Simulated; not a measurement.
## The valence band of GaH13C4N2 as photoemission sees it

Wanted: projected DOS of GaH13C4N2, weighted into photoemission and X-ray emission spectra, at several levels of theory.

Main program and level: unnamed code; DFT, PBE, plane-wave PAW, default files, scalar-relativistic, in the first sound run; inputs show where later runs differ.

### Step 1. Set-up

The cell holds 40 atoms: 2 Ga, 4 N, 8 C and 26 H. Its edges and angles: a = 6.433 Å, b = 7.166 Å, c = 8.846 Å, α = 81.7°, β = 73.6°, γ = 76.6°.

### Step 2. Self-consistent run, DOS and bands

The base run gives the projected DOS, from which the spectra are built. The DOS is taken on a denser mesh than the density.

input.yaml

```yaml
crystal:
  lattice:
    - [6.433141, 0.0, 0.0]
    - [1.656468, 6.972119, 0.0]
    - [2.504846, 0.710069, 8.45385]
  atoms:
    - { symbol: Ga, position: [0.548081, 0.089008, 0.125101] }
    - { symbol: Ga, position: [0.451919, 0.910992, 0.874899] }
    - { symbol: "N", position: [0.499489, 0.17617, 0.905433] }
    - { symbol: "N", position: [0.500511, 0.82383, 0.094567] }
    - { symbol: "N", position: [0.341105, 0.220697, 0.28898] }
    - { symbol: "N", position: [0.658895, 0.779303, 0.71102] }
    - { symbol: C, position: [0.301625, 0.767856, 0.206955] }
    - { symbol: C, position: [0.588247, 0.741569, 0.578638] }
    - { symbol: C, position: [0.305089, 0.330555, 0.89761] }
    - { symbol: C, position: [0.694911, 0.669445, 0.10239] }
    - { symbol: C, position: [0.897047, 0.752316, 0.674887] }
    - { symbol: C, position: [0.411753, 0.258431, 0.421362] }
    - { symbol: C, position: [0.698375, 0.232144, 0.793045] }
    - { symbol: C, position: [0.102953, 0.247684, 0.325113] }
    - { symbol: H, position: [0.151403, 0.871908, 0.194536] }
    - { symbol: H, position: [0.358983, 0.162174, 0.529235] }
    - { symbol: H, position: [0.205628, 0.922715, 0.875989] }
    - { symbol: H, position: [0.658978, 0.592033, 0.545713] }
    - { symbol: H, position: [0.320032, 0.4647, 0.937463] }
    - { symbol: H, position: [0.021965, 0.399086, 0.348381] }
    - { symbol: H, position: [0.152241, 0.288285, 0.971829] }
    - { symbol: H, position: [0.592939, 0.23874, 0.393031] }
    - { symbol: H, position: [0.966022, 0.842754, 0.567575] }
    - { symbol: H, position: [0.048257, 0.212159, 0.227768] }
    - { symbol: H, position: [0.679968, 0.5353, 0.062537] }
    - { symbol: H, position: [0.847759, 0.711715, 0.028171] }
    - { symbol: H, position: [0.688073, 0.238213, 0.670005] }
    - { symbol: H, position: [0.641017, 0.837826, 0.470765] }
    - { symbol: H, position: [0.848597, 0.128092, 0.805464] }
    - { symbol: H, position: [0.794372, 0.077285, 0.124011] }
    - { symbol: H, position: [0.715031, 0.375693, 0.813542] }
    - { symbol: H, position: [0.311927, 0.761787, 0.329995] }
    - { symbol: H, position: [0.341022, 0.407967, 0.454287] }
    - { symbol: H, position: [0.978035, 0.600914, 0.651619] }
    - { symbol: H, position: [0.407061, 0.76126, 0.606969] }
    - { symbol: H, position: [0.951743, 0.787841, 0.772232] }
    - { symbol: H, position: [0.711468, 0.637535, 0.224755] }
    - { symbol: H, position: [0.033978, 0.157246, 0.432425] }
    - { symbol: H, position: [0.288532, 0.362465, 0.775245] }
    - { symbol: H, position: [0.284969, 0.624307, 0.186458] }
kpoints:
  mp_grid: { grid: [4, 4, 4] }
  band_path:
    path:
      - [[0.0, 0.0, 0.0], [0.0, 0.0, -0.5]]
      - [[0.0, -0.5, 0.0], [0.0, 0.0, 0.0], [-0.5, 0.0, 0.0]]
      - [[-0.5, -0.5, -0.5], [0.0, 0.0, 0.0], [-0.5, -0.5, 0.0]]
      - [[-0.5, 0.0, -0.5], [0.0, 0.0, 0.0], [0.0, -0.5, -0.5]]
    npoints: 8
scf:
  occupations: { method: fermi_dirac, width: 0.02 }
  n_extra_bands: 40
hamiltonian:
  xc: pbe
  pseudopotentials: { kind: paw }
output:
  forces: true
  stress: true
  dos:
    projected:
      site_lists:
        Ga: [0, 1]
        "N": [2, 3, 4, 5]
        C: [6, 7, 8, 9, 10, 11, 12, 13]
        H: [14, 15, 16, 17, 18, 19, 20, 21, 22, 23, 24, 25, 26, 27, 28, 29, 30, 31, 32, 33, 34, 35, 36, 37, 38, 39]
    de: 0.05
    e_range: [-36, 12]
    nscf_kmesh: { grid: [6, 6, 4] }
  fatbands: true
```

On the command line:

```console
$ dft run input.yaml --threads 2 --pin off --max-ram 6144MiB --backend cpu --events-out ev --progress --plain --runs-dir out
```

Numbers of over 12 decimals in the logs are rounded to 6 here.

Output:

```text
scf.n_extra_bands = 40 over 52 filled bands (N_el = 104.0): the run solves 92 bands
Engine: dft, aarch64-unknown-linux-gnu
Pseudopotentials: kind: paw
Pseudopotential: Ga, paw, valence charge 13, recommended cutoff 420 eV (normal), Ga.paw
Pseudopotential: N, paw, valence charge 5, recommended cutoff 420 eV (normal), N.paw
Pseudopotential: C, paw, valence charge 4, recommended cutoff 420 eV (normal), C.paw
Pseudopotential: H, paw, valence charge 1, recommended cutoff 420 eV (normal), H.paw
Functional definition: PBE
  parameter kappa = 0.804
  parameter beta = 0.066725
  exchange = pbe_x(kappa = kappa, mu = beta*pi^2/3)
  correlation = pbe_c(beta = beta)
Crystal: 40 atoms, lattice volume = 379.177 Å³
Basis set: ecut = 420 eV, 7401 PW (Γ), exchange–correlation on 90×96×120 points (8 copies of the dense FFT grid, shifted against one another)
Bands: 92, of which v1, the nominal top of the filled ones, is band 52 counted from 1 (51 counted from 0)
Symmetry: 2 space group operations
Space group: P-1 (ITA 2), of the structure as read, at distance tolerance 7.2e-5 Å
k-points: 36 of 64
Non-local potential: Ga, projectors of the file, l = 0: 2, l = 1: 2, l = 2: 3, l = 3: 1
Non-local potential: N, projectors of the file, l = 0: 2, l = 1: 2, l = 2: 1
Non-local potential: C, projectors of the file, l = 0: 2, l = 1: 2, l = 2: 1
Non-local potential: H, projectors of the file, l = 0: 2, l = 1: 1
PAW form: soft (Blöchl's): semilocal exchange-correlation on the pseudo side does not see the compensation charge
PAW one-centre angular grid: Ga, 590 points (default); XC on 64 Gauss nodes
PAW one-centre angular grid: N, 110 points (default); XC on 64 Gauss nodes
PAW one-centre angular grid: C, 110 points (default); XC on 64 Gauss nodes
PAW one-centre angular grid: H, 110 points (default); XC on 64 Gauss nodes
Initial density: superposition of atomic densities (neutral atoms: chi_scale 0, normalization atom), corrected by the library's trained network
Initial wavefunctions: pseudopotential atomic-orbital guess
Functional: x = pbe(κ = 0.804, μ = 0.219515), c = pbe(β = 0.066725)
SCF iter   1: F=—  HF=-11527.199744 eV  |F-HF|=—  |Δ(HF+E_count)|=         —  Δρ=7.52e-3  dr2=2.20e-1  ethr=1.77e-3  ⟨swp⟩=6.0  Hψ=14878  notcnv=0  defer=217
preconditioner: auto → Resta (q_TF=auto, 2.199 Å⁻¹)  ε∞=2.4  [insulator: Δε(μ)=3.691 eV  Ē_g=16.345 eV  σ=0.020 eV  W_gap=1.00  n_scr=66 (ndim 8)  ℏωp=19.4 eV  f_vac=0.140  D(μ)=0.00/eV (n_scr^D=0)  ε∞_Penn≈2.4]
SCF iter   2: F=—  HF=-11527.153885 eV  |F-HF|=—  |Δ(HF+E_count)|=   4.59e-2  Δρ=3.36e-3  dr2=3.22e-2  ethr=2.11e-4  ⟨swp⟩=2.0  Hψ=4849  notcnv=0  defer=1222
SCF iter   3: F=—  HF=-11527.151134 eV  |F-HF|=—  |Δ(HF+E_count)|=   2.75e-3  Δρ=1.44e-3  dr2=8.38e-3  ethr=3.10e-5  ⟨swp⟩=2.0  Hψ=4108  notcnv=0  defer=1222
SCF iter   4: F=—  HF=-11527.151491 eV  |F-HF|=—  |Δ(HF+E_count)|=   3.57e-4  Δρ=3.86e-4  dr2=5.63e-4  ethr=8.06e-6  ⟨swp⟩=2.0  Hψ=3400  notcnv=0  defer=1222
SCF iter   5: F=—  HF=-11527.151658 eV  |F-HF|=—  |Δ(HF+E_count)|=   1.67e-4  Δρ=1.67e-4  dr2=1.05e-4  ethr=5.41e-7  ⟨swp⟩=2.0  Hψ=3962  notcnv=0  defer=1222
SCF iter   6: F=—  HF=-11527.151688 eV  |F-HF|=—  |Δ(HF+E_count)|=   2.97e-5  Δρ=5.45e-5  dr2=1.03e-5  ethr=1.01e-7  ⟨swp⟩=2.0  Hψ=3962  notcnv=0  defer=1222
SCF iter   7: F=—  HF=-11527.151656 eV  |F-HF|=—  |Δ(HF+E_count)|=   3.13e-5  Δρ=1.56e-5  dr2=7.74e-7  ethr=9.91e-9  ⟨swp⟩=2.0  Hψ=4432  notcnv=0  defer=1222
SCF iter   8: F=-11527.151658 eV  HF=-11527.151657 eV  |F-HF|=8.26e-8  |Δ(HF+E_count)|=   1.04e-6  Δρ=3.29e-6  dr2=4.67e-8  ethr=9.62e-11  ⟨swp⟩=13.9  Hψ=20122  notcnv=0
SCF 1 converged in 8 iterations: F = -11527.151658 eV  dr2 = 4.67e-8
  greatest PAW one-centre occupation: 0.996 electrons in one spin orbital (limit 2), on the Ga atom at site 1 (counted from 0), in its partial waves of l = 2
NSCF: frozen V_eff on 60 k-points
NSCF: frozen V_eff on 76 k-points
SCF converged after 8 iterations
Free energy (F): -11527.151658 eV
Harris-Foulkes:  -11527.151657 eV  (|F-HF|=8.26e-8)
Internal energy: -11527.151658 eV  (E = F + TS)
E sigma→0 (E₀):  -11527.151658 eV
Fermi energy:    2.931217 eV
--- Per-component energies (eV) ---
  E_band       = -781.886831
  E_kinetic    = 1848.444643
  E_local      = -11063.521072  (includes V_loc(G=0)·N_el)
  E_nonlocal   = 1294.225786
  E_hartree    = 4657.562891
  E_xc         = -995.353281
  E_vxc        = -1196.748477  (∫ρ·V_xc dr)
  E_paw        = -5301.322526  (= ΣΔE_a)
  E_vpaw       = -979.383747  (= ΣTr[D̂ρ^β])
  E_aug_tail   = -0.035737  (compensation charges beyond the density's cutoff)
  E_ewald      = -1967.152362
  E_smearing   = -0.000000  (= −TS)
  E_closure    = -0.000000  (closes the sum)
  Σ components = -11527.151658   (vs F -11527.151658, Δ=0.00e0)
--- Forces (eV/Å), atoms counted from 1 ---
  atom   1  Ga     0.00026441    -0.03084453    -0.03182603
  atom   2  Ga    -0.00026441     0.03084453     0.03182603
  atom   3  N      0.00392728     0.01423748    -0.01393986
  atom   4  N     -0.00392728    -0.01423748     0.01393986
  atom   5  N     -0.04464770     0.05418167     0.07231204
  atom   6  N      0.04464770    -0.05418167    -0.07231204
  atom   7  C     -0.00295509     0.00744144     0.01912685
  atom   8  C      0.01015607     0.02814217    -0.00597732
  atom   9  C     -0.01376378     0.00541839    -0.01998040
  atom  10  C      0.01376378    -0.00541839     0.01998040
  atom  11  C      0.00262957     0.01803910     0.00453791
  atom  12  C     -0.01015607    -0.02814217     0.00597732
  atom  13  C      0.00295509    -0.00744144    -0.01912685
  atom  14  C     -0.00262957    -0.01803910    -0.00453791
  atom  15  H      0.03375016    -0.01821195    -0.00878208
  atom  16  H      0.01592913     0.02994861    -0.03663049
  atom  17  H     -0.01929741     0.01680644     0.02274093
  atom  18  H     -0.00674987     0.01316458     0.01700063
  atom  19  H     -0.01278428    -0.04412392    -0.00811137
  atom  20  H      0.00151731    -0.02741970    -0.00145915
  atom  21  H      0.03664728    -0.01199248    -0.01451860
  atom  22  H     -0.03894266    -0.00185696    -0.01610044
  atom  23  H     -0.00622680    -0.00574582     0.03469950
  atom  24  H      0.01839028     0.01084430     0.01256439
  atom  25  H      0.01278428     0.04412392     0.00811137
  atom  26  H     -0.03664728     0.01199248     0.01451860
  atom  27  H      0.01098614    -0.00224152     0.04748105
  atom  28  H     -0.01592913    -0.02994861     0.03663049
  atom  29  H     -0.03375016     0.01821195     0.00878208
  atom  30  H      0.01929741    -0.01680644    -0.02274093
  atom  31  H     -0.02529082    -0.03300780     0.01330863
  atom  32  H     -0.01098614     0.00224152    -0.04748105
  atom  33  H      0.00674987    -0.01316458    -0.01700063
  atom  34  H     -0.00151731     0.02741970     0.00145915
  atom  35  H      0.03894266     0.00185696     0.01610044
  atom  36  H     -0.01839028    -0.01084430    -0.01256439
  atom  37  H     -0.02229244     0.02662704    -0.04203177
  atom  38  H      0.00622680     0.00574582    -0.03469950
  atom  39  H      0.02229244    -0.02662704     0.04203177
  atom  40  H      0.02529082     0.03300780    -0.01330863
  max |Σ_I F_I| component: 1.04e-17 eV/Å
--- Stress (GPa, compression-positive) ---
        0.147748      -0.008727      -0.045319
       -0.008727       0.158161       0.012217
       -0.045319       0.012217       0.104976
  P = ⅓ Tr σ = 0.1370 GPa (1.370 kbar)
--- Band table (eV; the first three rows and the last of 36) ---
  k-point 0: bands = [... 48 lower, -0.7075, -0.3900, 0.9243, 0.9522, 4.6644, 5.4718, 5.7286, 5.8407, ... 36 higher]
  k-point 1: bands = [... 48 lower, -0.7103, -0.4421, 0.8769, 1.0109, 4.7809, 5.3985, 5.5422, 5.6648, ... 36 higher]
  k-point 2: bands = [... 48 lower, -0.7102, -0.4957, 0.8558, 1.0439, 4.9031, 5.3848, 5.4496, 5.4588, ... 36 higher]
  k-point 35: bands = [... 48 lower, -0.8430, -0.8059, 1.0121, 1.0506, 4.9223, 5.1458, 5.3723, 5.6449, ... 36 higher]
```

Run time: 3.8 min. Hardware: 2 threads of Arm Neoverse V1, shared host; peak memory 1.5 GiB.

Reading the cycles: dr2 is the Hartree energy of the density residual (eV), the measure of convergence; HF is the Harris–Foulkes estimate of the energy, which meets the free energy F at convergence.

This step gave:

- free energy: -11527.1517 eV
- Fermi energy: 2.931 eV
- symmetry operations: 2
- pressure: 0.1370 GPa
- gap on the k-mesh: 3.455 eV
- zero of energy: valence-band maximum
- share of occupied states in no projected shell: 0.0077 of the occupied states in the window
- gap on the path: 3.455 eV
- least direct gap on the path: 3.564 eV
- valence top on path: 0 eV

Electronic bands along the path, in eV, zero at the valence-band maximum; v1 is the highest filled band, c1 the lowest empty one:

| point | v4 | v3 | v2 | v1 | c1 | c2 | c3 | c4 |
| --- | --- | --- | --- | --- | --- | --- | --- | --- |
| Γ | -1.90 | -1.58 | -0.27 | -0.24 | 3.47 | 4.28 | 4.54 | 4.65 |
| halfway | -1.90 | -1.64 | -0.32 | -0.18 | 3.59 | 4.21 | 4.35 | 4.47 |
| X | -1.90 | -1.69 | -0.34 | -0.15 | 3.71 | 4.19 | 4.26 | 4.27 |
| jump to Y | -2.01 | -1.74 | -0.39 | 0.00 | 3.56 | 4.37 | 4.43 | 4.45 |
| halfway | -1.96 | -1.67 | -0.36 | -0.08 | 3.56 | 4.12 | 4.46 | 4.59 |
| Γ | -1.90 | -1.58 | -0.27 | -0.24 | 3.47 | 4.28 | 4.54 | 4.65 |
| halfway | -1.92 | -1.67 | -0.40 | -0.12 | 3.75 | 4.15 | 4.20 | 4.56 |
| Z | -1.94 | -1.77 | -0.46 | -0.07 | 3.92 | 4.11 | 4.21 | 4.38 |
| jump to R | -2.04 | -2.00 | -0.18 | -0.14 | 3.73 | 3.95 | 4.18 | 4.45 |
| halfway | -1.97 | -1.81 | -0.26 | -0.15 | 3.85 | 3.93 | 4.21 | 4.40 |
| Γ | -1.90 | -1.58 | -0.27 | -0.24 | 3.47 | 4.28 | 4.54 | 4.65 |
| halfway | -1.96 | -1.75 | -0.32 | -0.14 | 3.70 | 4.11 | 4.37 | 4.40 |
| T | -1.99 | -1.95 | -0.37 | -0.04 | 3.92 | 4.04 | 4.26 | 4.30 |
| jump to U | -1.97 | -1.83 | -0.28 | -0.16 | 3.81 | 3.88 | 4.35 | 4.56 |
| halfway | -1.94 | -1.71 | -0.29 | -0.18 | 3.84 | 4.05 | 4.15 | 4.62 |
| Γ | -1.90 | -1.58 | -0.27 | -0.24 | 3.47 | 4.28 | 4.54 | 4.65 |
| halfway | -1.96 | -1.74 | -0.35 | -0.06 | 3.73 | 3.80 | 4.34 | 4.58 |
| V | -2.03 | -1.86 | -0.17 | -0.15 | 3.46 | 4.17 | 4.20 | 4.38 |

Of the projections kept (Ga s, Ga p, N s, N p, C s, C p, H s, not projected), the largest for each band there; the rest of the weight can lie on other orbitals:

| point | v4 | v3 | v2 | v1 | c1 | c2 | c3 | c4 |
| --- | --- | --- | --- | --- | --- | --- | --- | --- |
| Γ | N p 0.56 | N p 0.48 | N p 0.67 | N p 0.75 | H s 0.38 | Ga p 0.41 | H s 0.21 | Ga p 0.39 |
| X | N p 0.56 | N p 0.45 | N p 0.72 | N p 0.72 | H s 0.28 | N s 0.20 | H s 0.36 | Ga p 0.42 |
| Y | N p 0.53 | N p 0.49 | N p 0.68 | N p 0.76 | Ga p 0.32 | H s 0.28 | H s 0.26 | Ga p 0.34 |
| Γ | N p 0.56 | N p 0.48 | N p 0.67 | N p 0.75 | H s 0.38 | Ga p 0.41 | H s 0.21 | Ga p 0.39 |
| Z | N p 0.57 | N p 0.49 | N p 0.67 | N p 0.74 | H s 0.21 | Ga p 0.21 | H s 0.37 | H s 0.29 |
| R | N p 0.52 | N p 0.49 | N p 0.71 | N p 0.74 | Ga p 0.44 | H s 0.22 | Ga p 0.22 | H s 0.27 |

The DOS has structure finer than the step of the table below, so its rows give means over 1 eV, whole bins alone (the curve runs from -19.7 to 10.2 eV). Peaks (eV: height): total -17.5: 40, -14.0: 120, -6.3: 29.2, -4.6: 27.9; C 2p -6.9: 13.9, -6.6: 12.6, -6.3: 15.0, -4.6: 14.5; H 1s -6.3: 6.37, -5.1: 8.35, -4.6: 10.3, -4.2: 6.81; N 2p -6.3: 6.95, -1.9: 6.88, -0.3: 8.50, -0.1: 9.15; C 2s -18.0: 4.73, -17.5: 10.2, -13.1: 9.09, -12.7: 9.87.

Table of DOS by E, zero at the valence-band maximum; means over each step; 7 of 9 lines; values in states/eV/cell:

| E (eV) | total | C 2p | H 1s | N 2p | C 2s | Ga 4p | Ga 4s |
| --- | --- | --- | --- | --- | --- | --- | --- |
| -19 | 0 | 0 | 0 | 0 | 0 | 0 | 0 |
| -18 | 6.64 | 0.782 | 0.596 | 0.126 | 1.60 | 0.328 | 0.124 |
| -17 | 1.36 | 0.160 | 0.128 | 0.0260 | 0.346 | 0.0552 | 0.0179 |
| -16 | 0 | 0 | 0 | 0 | 0 | 0 | 0 |
| -15 | 0 | 0 | 0 | 0 | 0 | 0 | 0 |
| -14 | 20.0 | 0.0260 | 0.242 | 0.397 | 0.332 | 0.0104 | 0.00386 |
| -13 | 8.00 | 0.0926 | 2.38 | 1.20 | 3.84 | 0.0337 | 0.00104 |
| -12 | 0 | 0 | 0 | 0 | 0 | 0 | 0 |
| -11 | 4.04 | 0.716 | 1.18 | 0.210 | 0.964 | 0.0484 | 0.141 |
| -10 | 3.96 | 0.850 | 1.18 | 0.132 | 0.858 | 0.0474 | 0.0942 |
| -9 | 0 | 0 | 0 | 0 | 0 | 0 | 0 |
| -8 | 4 | 1.35 | 0.742 | 1.14 | 0.0387 | 0.0419 | 0.585 |
| -7 | 11.9 | 5.91 | 2.58 | 2.68 | 0.0743 | 0.323 | 0.0421 |
| -6 | 8.40 | 4.36 | 1.92 | 1.87 | 0.0387 | 0.0513 | 0.0318 |
| -5 | 14.9 | 7.78 | 5.35 | 0.778 | 0.0384 | 0.103 | 0.672 |
| -4 | 6.84 | 3.09 | 2.30 | 0.912 | 0.0328 | 0.258 | 0.134 |
| -3 | 6.00 | 0.902 | 1.78 | 1.97 | 0.0341 | 0.959 | 0.0357 |
| -2 | 4.00 | 0.300 | 1.02 | 2.04 | 0.00809 | 0.559 | 0.0137 |
| -1 | 0.0435 | 0.00109 | 0.00863 | 0.0297 | 4.5e-5 | 0.00249 | 2.0e-5 |
| 0 | 3.96 | 0.113 | 0.752 | 2.84 | 0.00473 | 0.129 | 0.00249 |
| 1 | 0 | 0 | 0 | 0 | 0 | 0 | 0 |
| 2 | 0 | 0 | 0 | 0 | 0 | 0 | 0 |
| 3 | 0.0663 | 0.00230 | 0.0145 | 0.00332 | 0.0126 | 0.0208 | 0.00119 |
| 4 | 7.42 | 0.742 | 1.64 | 0.348 | 0.848 | 1.53 | 0.513 |
| 5 | 8.76 | 1.03 | 2.19 | 0.380 | 0.697 | 1.28 | 0.368 |
| 6 | 10.4 | 1.44 | 2.47 | 0.532 | 0.455 | 1.17 | 0.472 |
| 7 | 10.6 | 1.69 | 2.61 | 0.452 | 0.315 | 0.767 | 0.227 |
| 8 | 11.9 | 2.15 | 3.12 | 0.547 | 0.349 | 0.821 | 0.153 |
| 9 | 11.9 | 2.36 | 2.84 | 0.780 | 0.408 | 0.744 | 0.116 |

Sums over each group's atoms; a table of it gives point samples, which can step over narrow peaks. Table of DOS of the group by E, zero at the valence-band maximum; 7 of 8 lines; values in states/eV:

| E (eV) | C: C 2p | H: H 1s | N: N 2p | C: C 2s | Ga: Ga 4p | Ga: Ga 4s | N: N 2s |
| --- | --- | --- | --- | --- | --- | --- | --- |
| -19 | 0 | 0 | 0 | 0 | 0 | 0 | 0 |
| -18 | 0.681 | 0.504 | 0.146 | 1.40 | 0.339 | 1.5e-4 | 2.61 |
| -17 | 0 | 0 | 0 | 0 | 0 | 0 | 0 |
| -16 | 0 | 0 | 0 | 0 | 0 | 0 | 0 |
| -15 | 0 | 0 | 0 | 0 | 0 | 0 | 0 |
| -14 | 0.0734 | 0.704 | 1.15 | 0.963 | 0.0295 | 0.0108 | 0.00616 |
| -13 | 0.150 | 3.95 | 1.98 | 6.38 | 0.0518 | 0.00128 | 0.00201 |
| -12 | 0 | 0 | 0 | 0 | 0 | 0 | 0 |
| -11 | 0.0291 | 0.0589 | 0.0200 | 0.0545 | 0.00426 | 0.0139 | 0.0256 |
| -10 | 0 | 0 | 0 | 0 | 0 | 0 | 0 |
| -9 | 0 | 0 | 0 | 0 | 0 | 0 | 0 |
| -8 | 1.91 | 1.02 | 1.66 | 0.0446 | 0.0478 | 0.895 | 0.0281 |
| -7 | 8.24 | 3.70 | 3.53 | 0.116 | 0.574 | 0.0565 | 0.0564 |
| -6 | 2.37 | 1.10 | 0.864 | 0.0137 | 0.0125 | 0.00682 | 0.00737 |
| -5 | 7.64 | 5.27 | 0.820 | 0.0413 | 0.146 | 0.673 | 0.00559 |
| -4 | 1.68 | 1.15 | 0.401 | 0.0148 | 0.0783 | 0.0337 | 0.0112 |
| -3 | 1.98 | 3.42 | 4.43 | 0.0779 | 1.85 | 0.0562 | 0.467 |
| -2 | 0.582 | 1.79 | 3.84 | 0.0116 | 1.04 | 0.0195 | 0.0153 |
| -1 | 0 | 0 | 0 | 0 | 0 | 0 | 0 |
| 0 | 0.165 | 1.06 | 4.20 | 0.00553 | 0.106 | 0.00455 | 0.0305 |
| 1 | 0 | 0 | 0 | 0 | 0 | 0 | 0 |
| 2 | 0 | 0 | 0 | 0 | 0 | 0 | 0 |
| 3 | 0 | 0 | 0 | 0 | 0 | 0 | 0 |
| 4 | 0.852 | 1.62 | 0.375 | 0.795 | 1.50 | 0.635 | 0.777 |
| 5 | 1.05 | 2.21 | 0.376 | 0.673 | 1.28 | 0.295 | 0.360 |
| 6 | 1.51 | 2.56 | 0.521 | 0.456 | 1.19 | 0.475 | 0.347 |
| 7 | 1.71 | 2.63 | 0.463 | 0.306 | 0.739 | 0.233 | 0.153 |
| 8 | 2.15 | 3.19 | 0.539 | 0.365 | 0.792 | 0.160 | 0.182 |
| 9 | 2.23 | 2.62 | 0.744 | 0.361 | 0.732 | 0.116 | 0.199 |
| 10 | 2.55 | 2.81 | 0.946 | 0.598 | 0.502 | 0.0651 | 0.294 |

Simulated valence spectra by photon energy, shown to 13 eV, since a deeper line would dwarf them at some energies; the 100 % can be that line's tail at the edge; this run's widths, added to any smearing of the DOS itself: Gaussian 0.45 eV, Lorentzian 0.2 eV. Intensity against binding energy, zero at the valence-band maximum; values in % of the maximum within 13 eV:

| binding energy (eV) | 21.2 eV | 100 eV | 1486.7 eV | 8047.8 eV |
| --- | --- | --- | --- | --- |
| -1.0 | 1.03 | 1.19 | 0.372 | 0.406 |
| -0.5 | 3.19 | 3.73 | 0.728 | 0.712 |
| 0.0 | 25.8 | 30.5 | 4.32 | 3.59 |
| 0.5 | 20.3 | 24.0 | 4.11 | 3.85 |
| 1.0 | 3.97 | 4.35 | 1.24 | 1.49 |
| 1.5 | 13.2 | 13.5 | 4.60 | 5.84 |
| 2.0 | 30.7 | 31.4 | 10.1 | 12.3 |
| 2.5 | 18.8 | 17.9 | 9.68 | 13.4 |
| 3.0 | 43.1 | 42.7 | 23.0 | 30.9 |
| 3.5 | 21.7 | 19.2 | 10.3 | 22.1 |
| 4.0 | 41.0 | 27.6 | 8.81 | 23.2 |
| 4.5 | 83.4 | 49.0 | 14.1 | 56.2 |
| 5.0 | 83.0 | 48.9 | 19.1 | 82.7 |
| 5.5 | 47.1 | 28.8 | 11.6 | 48.5 |
| 6.0 | 53.2 | 40.3 | 6.19 | 11.1 |
| 6.5 | 99.6 | 78.4 | 11.9 | 15.6 |
| 7.0 | 83.3 | 65.4 | 12.9 | 17.8 |
| 7.5 | 20.7 | 17.4 | 6.69 | 20.9 |
| 8.0 | 28.4 | 27.4 | 21.2 | 96.1 |
| 8.5 | 13.0 | 13.3 | 10.3 | 40.6 |
| 9.0 | 2.31 | 3.80 | 3.34 | 6.55 |
| 9.5 | 1.21 | 4.63 | 4.73 | 6.25 |
| 10.0 | 1.18 | 24.6 | 26.6 | 36.4 |
| 10.5 | - | 57.9 | 62.9 | 84.7 |
| 11.0 | - | 28.7 | 32.4 | 49.8 |
| 11.5 | - | 18.2 | 21.2 | 32.2 |
| 12.0 | - | 10.1 | 11.9 | 8.54 |
| 12.5 | - | 41.2 | 40.9 | 33.8 |

(Continued in part 2 of 4.)

[Logs are printed without paths, hosts, clocks, repeated set-up lines and the standing remarks that a program may print on its own settings, such as how far it seeks lower states.]

[Hosts, paths, dates, database ids (printed as entryN), source tags and the programs' standing remarks are cut or masked in the printed files.]

[Maps of the electrostatic potential energy from the program leave out the sawtooth potential of an applied field or a dipole correction, so their vacuum need not be flat; work functions include it.]

[Peak lists hold at most the 14 tallest peaks of each spectrum; further lines can be left out.]
